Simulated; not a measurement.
# Hybrid functionals on random alloy of the tetragonal HfO2 with Si on Hf sites line, x = 0.1875 (96 atoms), part 2 of 2

What does exact exchange change in random alloy of the tetragonal HfO2 with Si on Hf sites line, x = 0.1875 (96 atoms)?

Kohn-Sham DFT, PBE, PAW (set soft_2), plane waves.

The cell: 26 Hf, 64 O and 6 Si. The host structure and its lattice constant were typed by rule, without a check against the phase diagram. The Brillouin zone is sampled at Γ only, in a cell whose shortest periodic width is 10 Å. No spin–orbit coupling is included.

So far. Step 5 (Functional LDA): Forces differ from the reference by 97 meV/Å r.m.s., 9.9 % of their size; the pressure by -14 GPa and the gap by -0.085 eV. Step 6 (Functional PBEsol): Forces differ from the reference by 49 meV/Å r.m.s., 5.0 % of their size; the pressure by -7.6 GPa and the gap by -0.027 eV.

### Step 8. The reference in detail (continued)

Valence density in the ac plane at fractional y = 0.124, with atoms of Hf and Si within 0.2 Å of it. It is the smooth field of the valence electrons, not physical close to the nuclei.

Values in e/Å³, 13 rows by 16 columns, each cell a mean:
```
 0  0  0  0  0  0  0  0  0  0  0  2  3  1  0  0
 0  0  0  0  0  0  0  0  0  0  1 13 22  3  0  0
 0  0  0  0  0  0  0  0  0  0  0  2  4  1  0  0
 1  0  0  0  0  0  0  1  1  0  0  0  0  0  0  1
19  2  0  0  0  0  1 12 19  2  0  0  0  0  1 13
 7  1  0  0  0  0  0  5  8  1  0  0  0  0  0  5
 0  0  0  0  0  0  0  0  0  0  0  0  0  0  0  0
 0  0  1  9 12  1  0  0  0  0  1  9 14  2  0  0
 0  0  1 11 14  2  0  0  0  0  1  9 13  2  0  0
 0  0  0  0  0  0  0  0  0  0  0  0  0  0  0  0
 0  0  0  0  0  0  0  5  8  1  0  0  0  0  0  0
 0  0  0  0  0  0  1 12 19  2  0  0  0  0  0  0
 0  0  0  0  0  0  0  1  1  0  0  0  0  0  0  0
```
Columns run along a (10.0 Å), rows up along c (10.3 Å). Atoms in or near the plane, at fractional coordinates: Hf at (0.25, 0.37), Si at (0.00, 0.12), Si at (0.25, 0.87), Hf at (0.00, 0.63), Hf at (0.75, 0.38), Hf at (0.50, 0.13), Hf at (0.75, 0.87), Hf at (0.50, 0.62).

Electrostatic potential energy in the ac plane at fractional y = 0.124, with atoms of Hf and Si within 0.2 Å of it. With pseudopotentials it is smooth inside the atoms' cores, unlike the true potential.

Ten even steps from '0' (-27 eV) to '9' (19 eV), each cell a mean:
```
9999987778999999998765689999
9999851126999999997410158999
9999720004899999986101027999
9999720005899999986200037999
9999864357999999998532368999
8999998889999889999877789998
5689999999987656899999999875
0158999999973101589999999730
1037999999861010279999998510
0047999999862000379999998620
2478999999985323689999999853
7899999899998777899988999987
9999876678999999998755689999
9999731025899999997300158999
9998510103799999985101037999
9998610003799999986200037999
9999752136899999998532468999
9999987778999889999877899999
7799999999987556899999999987
1379999999973001589999999851
0048999999851010379999999710
0058999999862000379999999720
3579999999985324689999999864
8899999999998778899988999998
```
Columns run along a (10.0 Å; values clipped at the 3rd and 97th percentile), rows up along c (10.3 Å). Atoms in or near the plane, at fractional coordinates: Hf at (0.25, 0.37), Si at (0.00, 0.12), Si at (0.25, 0.87), Hf at (0.00, 0.63), Hf at (0.75, 0.38), Hf at (0.50, 0.13), Hf at (0.75, 0.87), Hf at (0.50, 0.62).

Mean Löwdin charges: Hf +1.43, O -0.66, Si +1.39 e (they miss 0.30 % of the electrons, so they add up to more than the cell's charge).

### Step 9. Structure statistics

Bonds and neighbours are counted at the geometry of the runs.

Density 9.35 g/cm³, 10.80 Å³ an atom.

Pair distribution functions g(r), in bins of 0.2 Å:

| r (Å) | total | O-O | O-Hf | O-Si | Hf-Hf | Hf-Si | Si-Si |
| --- | --- | --- | --- | --- | --- | --- | --- |
| 1.90 | 0.11 | 0.00 | 0.25 | 0.28 | 0.00 | 0.00 | 0.00 |
| 2.10 | 2.60 | 0.00 | 5.86 | 5.85 | 0.00 | 0.00 | 0.00 |
| 2.30 | 2.01 | 0.00 | 4.49 | 4.67 | 0.00 | 0.00 | 0.00 |
| 2.50 | 2.40 | 5.28 | 0.17 | 0.00 | 0.00 | 0.00 | 0.00 |
| 2.70 | 0.27 | 0.61 | 0.00 | 0.00 | 0.00 | 0.00 | 0.00 |
| 2.90 | 0.00 | 0.00 | 0.00 | 0.00 | 0.00 | 0.00 | 0.00 |
| 3.10 | 0.04 | 0.10 | 0.00 | 0.00 | 0.00 | 0.00 | 0.00 |
| 3.30 | 1.04 | 2.34 | 0.00 | 0.00 | 0.00 | 0.00 | 0.00 |
| 3.50 | 1.82 | 2.02 | 0.00 | 0.00 | 8.10 | 8.95 | 5.45 |
| 3.70 | 0.44 | 0.03 | 0.00 | 0.00 | 3.80 | 3.82 | 3.48 |
| 3.90 | 0.67 | 1.26 | 0.24 | 0.27 | 0.00 | 0.00 | 0.00 |
| 4.10 | 2.15 | 0.36 | 4.48 | 4.41 | 0.00 | 0.00 | 0.00 |
| 4.30 | 2.15 | 2.02 | 2.79 | 2.86 | 0.00 | 0.00 | 0.00 |
| 4.50 | 0.86 | 0.67 | 1.28 | 1.28 | 0.00 | 0.00 | 0.00 |
| 4.70 | 0.00 | 0.00 | 0.00 | 0.00 | 0.00 | 0.00 | 0.00 |
| 4.90 | 0.23 | 0.36 | 0.00 | 0.00 | 0.64 | 0.64 | 0.00 |
| 5.10 | 0.75 | 1.11 | 0.00 | 0.00 | 2.22 | 2.66 | 1.81 |
| 5.30 | 1.29 | 0.97 | 1.90 | 1.98 | 0.09 | 0.00 | 0.00 |
| 5.50 | 0.93 | 0.49 | 1.61 | 1.54 | 0.00 | 0.00 | 0.00 |
| 5.70 | 1.93 | 2.77 | 1.57 | 1.57 | 0.00 | 0.00 | 0.00 |
| 5.90 | 0.53 | 1.20 | 0.00 | 0.00 | 0.00 | 0.00 | 0.00 |
| 6.10 | 0.81 | 0.56 | 0.00 | 0.00 | 4.92 | 5.22 | 6.05 |
| 6.30 | 1.43 | 2.33 | 0.16 | 0.03 | 3.21 | 2.50 | 3.51 |
| 6.50 | 1.77 | 0.59 | 3.34 | 3.54 | 0.00 | 0.00 | 0.00 |
| 6.70 | 0.32 | 0.00 | 0.73 | 0.67 | 0.00 | 0.00 | 0.00 |
| 6.90 | 0.24 | 0.00 | 0.54 | 0.52 | 0.00 | 0.00 | 0.00 |
| 7.10 | 0.73 | 1.09 | 0.00 | 0.02 | 2.02 | 2.86 | 0.00 |
| 7.30 | 1.88 | 1.39 | 2.64 | 2.66 | 0.84 | 0.86 | 0.00 |

The surroundings of O54, which bears the longest force, nearest first, numbered as they follow in the input and with coordinates relative to it.

| atom | x | y | z | distance (Å) | Löwdin charge (e) | Fx | Fy | Fz (eV/Å) |
| --- | --- | --- | --- | --- | --- | --- | --- | --- |
| O54 | 0.00 | 0.00 | 0.00 | 0.00 | -0.65 | 2.57 | 2.51 | -0.74 |
| Hf73 | -1.22 | -1.25 | -0.98 | 2.00 | 1.43 | -0.28 | -0.18 | -0.38 |
| Si7 | 1.28 | 1.27 | -1.03 | 2.08 | 1.40 | 0.23 | -0.33 | -0.35 |
| Hf32 | 1.26 | -1.23 | 1.57 | 2.36 | 1.43 | -0.18 | 0.27 | -0.54 |
| Hf50 | -1.22 | 1.27 | 1.58 | 2.36 | 1.44 | 0.28 | 0.75 | -0.76 |
| O52 | -2.44 | 0.02 | 0.53 | 2.50 | -0.68 | -0.86 | -0.67 | 0.40 |
| O65 | 0.06 | 0.03 | -2.55 | 2.55 | -0.65 | 2.00 | -2.15 | -1.17 |
| O4 | 2.52 | 0.04 | 0.49 | 2.57 | -0.66 | -0.50 | -0.52 | 0.31 |
| O82 | -0.01 | -2.51 | 0.55 | 2.57 | -0.65 | 0.69 | 0.81 | -0.33 |
| O53 | 0.02 | 0.01 | 2.60 | 2.60 | -0.66 | 0.01 | 0.00 | -0.08 |
| O58 | 0.04 | 2.57 | 0.53 | 2.62 | -0.67 | -0.42 | -0.72 | -0.14 |
| O51 | -2.49 | -0.04 | -2.02 | 3.21 | -0.67 | -0.18 | 0.33 | -0.19 |
| O57 | 0.07 | 2.48 | -2.06 | 3.22 | -0.67 | 1.64 | -1.53 | 1.87 |
| O81 | 0.01 | -2.50 | -2.04 | 3.23 | -0.65 | 2.28 | -1.82 | 1.17 |
| O3 | 2.56 | 0.00 | -2.04 | 3.27 | -0.64 | -2.36 | 2.51 | 0.57 |

### Step 10. Summary of results

| Quantity | Value |
| --- | --- |
| free energy per atom | -4677.2199 eV/atom |
| density | 9.345 g/cm³ |
| pressure | 2.467 GPa |
| r.m.s. force component | 0.9733 eV/Å |
| gap (highest filled to lowest empty level) | 2.445 eV |
| wall time of the 5 DFT runs | 17 min |

**Reading.** In order of size, the gap is 2.36 eV (LDA), 2.42 eV (PBEsol), 2.44 eV (PBE), 2.98 eV (r2SCAN) and 3.90 eV (HSE06). Among the changes of functional, dispersion, potentials or spin set against this reference, functional HSE06 moves the forces most, by 117 meV/Å r.m.s. (12 %). The gap changes by +1.46 eV with HSE06.

The highest filled and lowest empty levels differ by 2.44 eV at Γ alone; the mesh holds the band edges only if they fold onto it, so the gap at this level can be narrower or closed.

Caveats: The geometry was built by rule, was displaced at random and isn't relaxed at this level: its force components are 0.97 eV/Å r.m.s. The pressure of 2.5 GPa belongs to a cell and atoms that aren't relaxed at this level.

Wall times in the study that this comes from, which may hold more runs than are used here (SCF and DOS, Hf13Si3O32, 96 atoms, k-mesh 1×1×1), all on 4 threads of Arm Neoverse V1, shared host:

| level | cutoff | wall time |
| --- | --- | --- |
| PBE | 420 eV | 52 s |
| HSE06 | 420 eV | 13 min |
| r2SCAN | 500 eV | 84 s |
| LDA | 420 eV | 45 s |
| PBEsol | 420 eV | 47 s |

[Logs are printed without paths, hosts, clocks, repeated set-up lines and the standing remarks that a program may print on its own settings, such as how far it seeks lower states.]

[Hosts, paths, dates, database ids (printed as entryN), source tags and the programs' standing remarks are cut or masked in the printed files.]
